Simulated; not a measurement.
# 1T-MnSe2 monolayer in a perpendicular field

Aim: how the 1T-MnSe2 monolayer screens a field along its normal, and what the field does to its bands. A positive field points along +c.

Program: an electronic-structure code. Level of theory: plane-wave DFT, PBE-D3(BJ), built-in PAW. Results are calculated unless marked as measured.

### Step 1. The structure

The cell holds 3 atoms: 2 Se and 1 Mn. Cell: a = 3.490 Å, b = 3.490 Å, c = 36.761 Å, α = 90.0°, β = 90.0°, γ = 120.0°. Vacuum lies along c.

### Step 2. Relaxing the slab

The starting cell is a guess, so the in-plane lattice and the atoms are relaxed first, with the slab cut off from its images along the normal.

input.yaml

```yaml
crystal:
  lattice:
    - [3.49, 0.0, 0.0]
    - [-1.745, 3.0224286592, 0.0]
    - [0.0, 0.0, 36.7606346602]
  atoms:
    - { symbol: Se, position: [0.6666666667, 0.3333333333, 0.46109106] }
    - { symbol: Mn, position: [0.0, 0.0, 0.5], spin: 4.0 }
    - { symbol: Se, position: [0.3333333333, 0.6666666667, 0.53890894] }
  periodic: [true, true, false]
magnetization:
  spin_polarized: true
kpoints:
  mp_grid: { grid: [12, 12, 1] }
hamiltonian:
  xc: pbe
  dispersion: d3bj
scf:
  occupations: { method: fermi_dirac, width: 0.05 }
  convergence: { dr2_threshold: 1.0e-09 }
relax:
  f_tol: 0.004
  max_steps: 90
  cell: {}
output:
  write_potential: true
  write_density: true
  volumetric_format: npy
```

On the command line:

```console
$ dft run input.yaml --threads 2 --pin off --max-ram 3072MiB --backend cpu --events-out ev --progress --plain --runs-dir out
```

Numbers of over 12 decimals in the logs are rounded to 6 here.

Output:

```text
Warning: relax.cell: scf.convergence.dr2_threshold = 1e-9 eV is looser than the 1.81382946542e-10 eV advised for a relaxation that steers and ends on the stress (1e-10 eV for each atom of the cell: 3, times the square of relax.cell.stress_2d_tol = 0.05 N/m over 12.9 Å (the atoms' height at the walk's start and 5 Å past either face), 3.888e-2 GPa, over a crystal's default 0.05). What an SCF threshold leaves in a stress goes as its square root, and in the free energy as the threshold itself, and one threshold admits the most on a small cell: [figures from the program's tests cut] Set scf.convergence.dr2_threshold to 1.81382946542e-10 eV or tighter. [rest of the remark cut]
Engine: dft, x86_64-unknown-linux-gnu
Pseudopotentials: kind: paw
Pseudopotential: Se, paw, valence charge 16, recommended cutoff 420 eV (normal), Se.paw
Pseudopotential: Mn, paw, valence charge 15, recommended cutoff 420 eV (normal), Mn.paw
Functional definition: PBE
  parameter kappa = 0.804
  parameter beta = 0.066725
  exchange = pbe_x(kappa = kappa, mu = beta*pi^2/3)
  correlation = pbe_c(beta = beta)
Crystal: 3 atoms, lattice volume = 387.761 Å³
Basis set: ecut = 420 eV, 7569 PW (Γ), exchange–correlation on 48×48×500 points (8 copies of the dense FFT grid, shifted against one another)
Bands: 31, of which v1, the nominal top of the filled ones, is band 24 counted from 1 (23 counted from 0)
Symmetry: 12 space group operations
Space group: P-3m1 (ITA 164), of the structure as read, at distance tolerance 7.3e-5 Å
Magnetic group: BNS 164.85 (UNI 1315), of the structure as read, at distance tolerance 7.3e-5 Å
k-points: 19 of 144
Non-local potential: Se, projectors of the file, l = 0: 2, l = 1: 2, l = 2: 3, l = 3: 1
Non-local potential: Mn, projectors of the file, l = 0: 3, l = 1: 2, l = 2: 3, l = 3: 1
PAW form: soft (Blöchl's): semilocal exchange-correlation on the pseudo side does not see the compensation charge
PAW one-centre angular grid: Se, 590 points (default); XC on 64 Gauss nodes
PAW one-centre angular grid: Mn, 590 points (default); XC on 64 Gauss nodes
Initial density: superposition of atomic densities (neutral atoms: chi_scale 0, normalization atom)
Starting moments: Σ|m| = 4 μB on 1 of 3 sites
Initial wavefunctions: pseudopotential atomic-orbital guess
Functional: x = pbe(κ = 0.804, μ = 0.219515), c = pbe(β = 0.066725)
iter 1 solved again at ethr=1.87e-3 eV; its pass at ethr=3.10e-3 eV (dr2=8.79e-1 eV) is discarded
SCF iter   1: F=—  HF=-14838.940278 eV  |F-HF|=—  |Δ(HF+E_count)|=         —  Δρ=1.45e-2 (↑1.45e-2 ↓8.39e-3)  dr2=8.96e-1  dr2_m=2.89e-1  M=3.023 μB ∫|m|=3.912 μB  β_m=0.30  ethr=1.87e-3  ⟨swp⟩=2.0  Hψ=9914  notcnv=0
Mixer restart at iter 1: flushing history
preconditioner: auto → LDOS  [metal: Δε(μ)=0.087 eV  Ē_g=9.684 eV  σ=0.050 eV  W_gap=0.41  n_scr=22 (ndim 8)  ℏωp=8.2 eV  f_vac=0.813  D(μ)=0.45/eV (n_scr^D=4)]
spin=Collinear: LDOS preconditioning applied to the charge; magnetization (m = ρ↑ − ρ↓) channel mixes plain (no charge-response kernel on spin).
SCF iter   2: F=—  HF=-14838.792441 eV  |F-HF|=—  |Δ(HF+E_count)|=   1.48e-1  Δρ=8.13e-3 (↑8.13e-3 ↓6.13e-3)  dr2=1.72e-1  dr2_m=1.35e-1  M=3.024 μB ∫|m|=3.879 μB  β_m=0.47  ethr=1.87e-3  ⟨swp⟩=3.9  Hψ=2495  notcnv=0  defer=20
SCF iter   3: F=—  HF=-14839.045262 eV  |F-HF|=—  |Δ(HF+E_count)|=         —  Δρ=7.92e-3 (↑7.28e-3 ↓7.92e-3)  dr2=3.98e-2  dr2_m=2.00e-1  M=2.866 μB ∫|m|=3.434 μB  β_m=0.47  ethr=3.67e-4  ⟨swp⟩=4.4  Hψ=2269  notcnv=0  defer=40
SCF iter   4: F=—  HF=-14839.130558 eV  |F-HF|=—  |Δ(HF+E_count)|=   8.53e-2  Δρ=5.12e-3 (↑5.12e-3 ↓3.57e-3)  dr2=6.44e-3  dr2_m=6.63e-2  M=2.870 μB ∫|m|=3.368 μB  β_m=0.66  ethr=8.47e-5  ⟨swp⟩=4.0  Hψ=2737  notcnv=0  defer=54
SCF iter   5: F=—  HF=-14839.133563 eV  |F-HF|=—  |Δ(HF+E_count)|=   3.01e-3  Δρ=1.45e-3 (↑7.36e-4 ↓1.45e-3)  dr2=1.43e-2  dr2_m=3.44e-3  M=2.855 μB ∫|m|=3.288 μB  β_m=0.66  ethr=1.37e-5  ⟨swp⟩=3.1  Hψ=2836  notcnv=0  defer=58
SCF iter   6: F=—  HF=-14839.132907 eV  |F-HF|=—  |Δ(HF+E_count)|=   6.56e-4  Δρ=4.28e-4 (↑2.94e-4 ↓4.28e-4)  dr2=8.80e-4  dr2_m=3.40e-4  M=2.853 μB ∫|m|=3.268 μB  β_m=0.71  ethr=1.37e-5  ⟨swp⟩=3.6  Hψ=2430  notcnv=0  defer=58
SCF iter   7: F=—  HF=-14839.134157 eV  |F-HF|=—  |Δ(HF+E_count)|=   1.25e-3  Δρ=1.13e-4 (↑4.11e-5 ↓1.13e-4)  dr2=7.52e-5  dr2_m=1.62e-5  M=2.850 μB ∫|m|=3.257 μB  β_m=0.75  ethr=1.87e-6  ⟨swp⟩=2.9  Hψ=2006  notcnv=0  defer=54
SCF iter   8: F=—  HF=-14839.134223 eV  |F-HF|=—  |Δ(HF+E_count)|=   6.57e-5  Δρ=2.12e-5 (↑1.22e-5 ↓2.12e-5)  dr2=1.13e-6  dr2_m=6.74e-7  M=2.849 μB ∫|m|=3.255 μB  β_m=0.80  ethr=1.60e-7  ⟨swp⟩=3.1  Hψ=2107  notcnv=0  defer=52
SCF iter   9: F=—  HF=-14839.134225 eV  |F-HF|=—  |Δ(HF+E_count)|=   2.72e-6  Δρ=5.98e-6 (↑5.98e-6 ↓5.21e-6)  dr2=3.55e-7  dr2_m=2.50e-8  M=2.849 μB ∫|m|=3.255 μB  β_m=0.71  ethr=2.40e-9  ⟨swp⟩=3.6  Hψ=2618  notcnv=0  defer=52
SCF iter  10: F=—  HF=-14839.134225 eV  |F-HF|=—  |Δ(HF+E_count)|=   9.29e-9  Δρ=1.99e-6 (↑9.52e-7 ↓1.99e-6)  dr2=2.29e-8  dr2_m=5.59e-9  M=2.849 μB ∫|m|=3.255 μB  β_m=0.71  ethr=7.56e-10  ⟨swp⟩=3.7  Hψ=2567  notcnv=0  defer=52
SCF iter  11: F=—  HF=-14839.134225 eV  |F-HF|=—  |Δ(HF+E_count)|=   8.49e-8  Δρ=3.93e-7 (↑3.93e-7 ↓3.76e-7)  dr2=4.31e-10  dr2_m=3.48e-10  M=2.848 μB ∫|m|=3.255 μB  β_m=0.82  ethr=4.87e-11  ⟨swp⟩=3.4  Hψ=2445  notcnv=0  defer=52
SCF iter  12: F=-14839.134225 eV  HF=-14839.134225 eV  |F-HF|=3.39e-9  |Δ(HF+E_count)|=   2.38e-8  Δρ=1.09e-7 (↑8.19e-8 ↓1.09e-7)  dr2=7.14e-11  dr2_m=1.92e-11  M=2.848 μB ∫|m|=3.255 μB  ethr=1.00e-12  ⟨swp⟩=7.9  Hψ=7764  notcnv=0
SCF 1 converged in 12 iterations: F = -14839.134225 eV  dr2 = 7.14e-11
  greatest PAW one-centre occupation: 1.001 electrons in one spin orbital (limit 2), on the Mn atom at site 1 (counted from 0), in its partial waves of l = 1
relax step   1: F+E_penalty+E_count = -14839.13422539 eV  Δ(F+E_penalty+E_count) = +0.000e0 eV  max|allowed force component| = 7.997e-2 eV/Å  Δτ_max = 0.0000 Å  P = -1.090 N/m  Ω = 387.761 Å³  fix = [c, alpha, beta]  reactions: c -0.000 N/m  (12 SCF iters, accepted)
Crystal: 3 atoms, lattice volume = 381.997 Å³
Basis set: ecut = 420 eV, 7449 PW (Γ), exchange–correlation on 48×48×500 points (8 copies of the dense FFT grid, shifted against one another)
Initial density: handed on by an earlier stage of this run
Starting moments: Σ|m| = 4 μB on 1 of 3 sites; this step starts from the density that it was given
Initial wavefunctions: those handed on with the density
iter 1 solved again at ethr=1.66e-6 eV; its pass at ethr=3.10e-3 eV (dr2=7.82e-4 eV) is discarded
[...]
relax step   4: F+E_penalty+E_count = -14839.14794020 eV  Δ(F+E_penalty+E_count) = -1.367e-3 eV  max|allowed force component| = 1.045e-1 eV/Å  Δτ_max = 0.0282 Å  P = +0.306 N/m  Ω = 369.435 Å³  energy of the carried Pulay correction = +4.284e-4 eV  fix = [c, alpha, beta]  reactions: c +0.000 N/m  (9 SCF iters, accepted)
[...]
relax step   5: F+E_penalty+E_count = -14839.14897000 eV  Δ(F+E_penalty+E_count) = -1.030e-3 eV  max|allowed force component| = 2.257e-5 eV/Å  Δτ_max = 0.0084 Å  P = +0.004 N/m  Ω = 370.101 Å³  energy of the carried Pulay correction = +4.125e-4 eV  fix = [c, alpha, beta]  reactions: c +0.000 N/m  (8 SCF iters, accepted)
Initial wavefunctions: pseudopotential atomic-orbital guess (no wavefunctions were taken with the density)
iter 1 solved again at ethr=8.45e-7 eV; its pass at ethr=3.10e-3 eV (dr2=3.97e-4 eV) is discarded
SCF iter   1: F=—  HF=-14839.148636 eV  |F-HF|=—  |Δ(HF+E_count)|=         —  Δρ=1.48e-5 (↑1.08e-5 ↓1.48e-5)  dr2=1.27e-6  dr2_m=1.54e-7  M=2.685 μB ∫|m|=3.075 μB  β_m=0.65  ethr=8.45e-7  ⟨swp⟩=5.2  Hψ=11367  notcnv=0
preconditioner: auto → LDOS  [metal: Δε(μ)=0.148 eV  Ē_g=9.177 eV  σ=0.050 eV  W_gap=0.48  n_scr=16 (ndim 8)  ℏωp=8.4 eV  f_vac=0.815  D(μ)=1.37/eV (n_scr^D=8)]
spin=Collinear: LDOS preconditioning applied to the charge; magnetization (m = ρ↑ − ρ↓) channel mixes plain (no charge-response kernel on spin).
SCF iter   2: F=—  HF=-14839.148551 eV  |F-HF|=—  |Δ(HF+E_count)|=   8.53e-5  Δρ=1.18e-5 (↑1.18e-5 ↓5.61e-6)  dr2=6.64e-7  dr2_m=7.90e-8  M=2.685 μB ∫|m|=3.075 μB  β_m=0.53  ethr=2.69e-9  ⟨swp⟩=4.0  Hψ=2672  notcnv=0
SCF iter   3: F=—  HF=-14839.148551 eV  |F-HF|=—  |Δ(HF+E_count)|=   1.06e-7  Δρ=2.95e-6 (↑2.95e-6 ↓2.44e-6)  dr2=4.59e-8  dr2_m=1.18e-8  M=2.685 μB ∫|m|=3.075 μB  β_m=0.57  ethr=1.41e-9  ⟨swp⟩=3.6  Hψ=2381  notcnv=0
SCF iter   4: F=—  HF=-14839.148551 eV  |F-HF|=—  |Δ(HF+E_count)|=   2.62e-7  Δρ=1.54e-6 (↑1.54e-6 ↓8.62e-7)  dr2=4.64e-9  dr2_m=3.35e-9  M=2.685 μB ∫|m|=3.075 μB  β_m=0.62  ethr=9.76e-11  ⟨swp⟩=3.1  Hψ=2306  notcnv=0
SCF iter   5: F=—  HF=-14839.148551 eV  |F-HF|=—  |Δ(HF+E_count)|=   1.26e-7  Δρ=3.67e-7 (↑2.39e-7 ↓3.67e-7)  dr2=6.89e-10  dr2_m=9.39e-11  M=2.685 μB ∫|m|=3.075 μB  β_m=0.62  ethr=9.88e-12  ⟨swp⟩=3.5  Hψ=2626  notcnv=0
iter 6 met the thresholds in force, and the SCF goes on: an eigenvalue changes by 2.94 meV, over its tolerance of 0.05 meV (output.eigenvalues, Limitations)
SCF iter   6: F=-14839.148551 eV  HF=-14839.148551 eV  |F-HF|=8.02e-10  |Δ(HF+E_count)|=   2.09e-8  Δρ=4.84e-8 (↑3.58e-8 ↓4.84e-8)  dr2=4.47e-12  dr2_m=4.53e-12  M=2.685 μB ∫|m|=3.075 μB  β_m=0.64  ethr=1.47e-12  ⟨swp⟩=11.8  Hψ=8873  notcnv=0
iter 7 met the thresholds in force, and the SCF goes on: an eigenvalue changes by 0.31 meV, over its tolerance of 0.05 meV (output.eigenvalues, Limitations)
SCF iter   7: F=-14839.148551 eV  HF=-14839.148551 eV  |F-HF|=7.28e-11  |Δ(HF+E_count)|=  8.60e-10  Δρ=2.58e-8 (↑1.64e-8 ↓2.58e-8)  dr2=3.05e-12  dr2_m=6.77e-13  M=2.685 μB ∫|m|=3.075 μB  β_m=1.00  ethr=1.00e-12  ⟨swp⟩=7.2  Hψ=5861  notcnv=0
Mixer restart at iter 7: flushing history
SCF iter   8: F=-14839.148551 eV  HF=-14839.148551 eV  |F-HF|=3.64e-12  |Δ(HF+E_count)|=  7.64e-11  Δρ=2.84e-8 (↑1.99e-8 ↓2.84e-8)  dr2=9.47e-12  dr2_m=1.20e-13  M=2.685 μB ∫|m|=3.075 μB  ethr=1.00e-12  ⟨swp⟩=5.9  Hψ=5467  notcnv=0
SCF 6 converged in 8 iterations: F = -14839.148551 eV  dr2 = 9.47e-12
relax step   6: F+E_penalty+E_count = -14839.14855135 eV  Δ(F+E_penalty+E_count) = +4.187e-4 eV  max|allowed force component| = 5.697e-5 eV/Å  Δτ_max = 0.0000 Å  P = +0.005 N/m  Ω = 370.101 Å³  fix = [c, alpha, beta]  reactions: c +0.000 N/m  stress off target by 4.59e-3 N/m on what of the cell is left free  SCF on the basis re-selected at this cell (its energy is not comparable with the rows above)  (8 SCF iters)
basis re-selected at this cell: Δ(F+E_penalty+E_count) = +4.187e-4 eV, ΔP = +0.001 N/m vs the last step (what re-selecting the basis moved, of the pressure what is left beyond the Pulay correction that the steps carried, after the strain that the cell walked since its last selection, with what the two solves' SCF thresholds leave and, on support functions, any second-order correction that the steps lacked; it is no m [...]
WARN: The output density's exchange-correlation potential varies sharply where the density is thin. Do not read a vacuum level from v_tot or v_xc, or from such a field of the output density. On a cell that repeats whose density bears no net charge and no dipole along the vacuum's axis use v_es (v_loc + v_h of the components); under efield.dipole_correction with no amplitude use v_es + v_field, which holds any externa [...]
SCF converged after 8 iterations
an eigenvalue changed by more than its tolerance at an iteration that met the thresholds in force, so the SCF went on 2 times, its first undamped step at iteration 7: the last check found none over its tolerance
Magnetization: 2.6849 μB (24.8424 up, 22.1576 down)
Absolute magnetization: 3.0674 μB (∫|ρ↑−ρ↓|, with the PAW one-centre terms)
Spin contamination: 0.1364 ħ² per cell (⟨S²⟩ above its minimum at these occupations)
Per-site moments (μB) at R_I (Å): [(-0.061283, 1.010897), (2.675954, 1.010897), (-0.061283, 1.010897)]
Free energy (F): -14839.148551 eV
Harris-Foulkes:  -14839.148551 eV  (|F-HF|=3.64e-12)
Internal energy: -14839.137539 eV  (E = F + TS)
E sigma→0 (E₀):  -14839.143045 eV
Entropy (-TS):   -0.011012 eV (-3.671 meV/atom)
Fermi energy:    -4.992942 eV
--- Per-component energies (eV) ---
  E_band       = -1739.500792
  E_kinetic    = 540.433282
  E_local      = -159633.411822  (includes V_loc(G=0)·N_el)
  E_nonlocal   = -948.052339
  E_hartree    = 79252.315485
  E_xc         = -321.856921
  E_vxc        = -341.510793  (∫ρ·V_xc dr)
  E_paw        = -5123.339616  (= ΣΔE_a)
  E_vpaw       = 138.410724  (= ΣTr[D̂ρ^β])
  E_aug_tail   = -0.001126  (compensation charges beyond the density's cutoff)
  E_ewald      = 71395.509275
  E_disp       = -0.733758  (pairwise vdW)
  E_smearing   = -0.011012  (= −TS)
  E_closure    = -0.000000  (closes the sum)
  Σ components = -14839.148551   (vs F -14839.148551, Δ=0.00e0)
--- Forces (eV/Å), atoms counted from 1 ---
  atom   1  Se     0.00000000     0.00000000    -0.00005697
  atom   2  Mn     0.00000000     0.00000000     0.00000000
  atom   3  Se     0.00000000    -0.00000000     0.00005697
  max |Σ_I F_I| component: 6.78e-21 eV/Å
--- 2D stress c σ (N/m, compression-positive) ---
        0.004586      -0.000000       0.000000
       -0.000000       0.004586       0.000000
        0.000000       0.000000       0.000000
  P = ½ c Tr σ = 0.0046 N/m
--- Band table (eV; the first three rows and the last of 38) ---
  k-point 0 ↑: bands = [... 20 lower, -7.5574, -7.0388, -6.6874, -4.5219, -4.5219, -2.8474, -2.8474, -0.7732, ... 3 higher]
  k-point 1 ↑: bands = [... 20 lower, -7.6107, -7.0942, -6.5140, -4.9425, -4.6019, -3.3545, -2.9382, -0.6049, ... 3 higher]
  k-point 2 ↑: bands = [... 20 lower, -7.7310, -7.2473, -6.2347, -5.6770, -4.8619, -4.2101, -3.1107, -0.2083, ... 3 higher]
  k-point 18 ↓: bands = [... 20 lower, -7.6034, -7.6034, -4.2406, -3.9549, -3.9549, -3.1466, -3.1466, 1.2487, ... 3 higher]
  the weakly bound empty levels are not read free of the cell's end (no_gap_told)
--- Relaxed structure (5 steps of the walk, 5 accepted, 1 SCFs on fresh bases) ---
  F+E_penalty+E_count = -14839.14855135 eV   max|allowed force component| = 5.697e-5 eV/Å   (the final SCF, on the basis selected at the relaxed cell)
  cell:  # Å, volume = 370.1012 Å³
    - [3.409600, 0, 0]
    - [-1.704800, 2.952800, 0]
    - [0, 0, 36.7606346602]
  atoms:
    - { symbol: Se, position: [0.666667, 0.333333, 0.460293] }
    - { symbol: Mn, position: [0, 0, 0.500000] }
    - { symbol: Se, position: [0.333333, 0.666667, 0.539707] }
```

Wall time 97 s (2 threads of Intel Xeon Platinum 8488C (Sapphire Rapids), shared host); peak memory 0.88 GiB.

The steps of the relaxation:

```tsv
step	energy less that of the first step (eV)	largest force component (eV/Å)	volume (Å³)
1	0.0000	0.0800	387.76
2	-0.0080	0.0194	382.00
3	-0.0123	0.1416	367.08
4	-0.0137	0.1045	369.44
5	-0.0147	0.0000	370.10
6*	-0.0143	0.0001	370.10
```

Relaxation steps marked * repeat the geometry before them on a plane-wave basis chosen anew for their cell, so energy and pressure can jump there.

Forces are held to the 12 operations that the run works with; a distortion that breaks them can't arise in this run.

```tsv
cell as run	before	after	change
a (Å)	3.490	3.410	-2.3 %
b (Å)	3.490	3.410	-2.3 %
```

The atoms that moved most (Å, along periodic axes as changes of fractional coordinates times the final cell, across vacuum about the mean position):

```tsv
atom	dx	dy	dz	length
Se1	0.000	0.000	-0.029	0.029
Se3	0.000	0.000	0.029	0.029
```

The relaxed structure:

```cif
data_structure
_symmetry_space_group_name_H-M 'P 1'
_symmetry_Int_Tables_number 1
_cell_length_a 3.4096
_cell_length_b 3.4096
_cell_length_c 36.7606
_cell_angle_alpha 90.000
_cell_angle_beta 90.000
_cell_angle_gamma 120.000
_cell_volume 370.10
loop_
_atom_site_label
_atom_site_type_symbol
_atom_site_fract_x
_atom_site_fract_y
_atom_site_fract_z
_atom_site_occupancy
Se1 Se 0.66667 0.33333 0.46029 1
Mn2 Mn 0.00000 0.00000 0.50000 1
Se3 Se 0.33333 0.66667 0.53971 1
```

Numbers from this step:

| Item | Value |
| --- | --- |
| energy at zero smearing | -14839.1430 eV |
| total moment | 2.685 μB |
| site moments | -0.06128, 2.676, -0.06128 μB |

Site moment by atom:

```tsv
atom	site moment (μB)
Se1	-0.06
Mn2	2.68
Se3	-0.06
```

The lattice constant a goes from 3.490 to 3.410 Å.

(Continued in part 2 of 2.)

[Logs are printed without paths, hosts, clocks, repeated set-up lines and the standing remarks that a program may print on its own settings, such as how far it seeks lower states.]

[Hosts, paths, dates, database ids (printed as entryN), source tags and the programs' standing remarks are cut or masked in the printed files.]

[Maps of the electrostatic potential energy from the program leave out the sawtooth potential of an applied field or a dipole correction, so their vacuum need not be flat; planar profiles and work functions include it.]
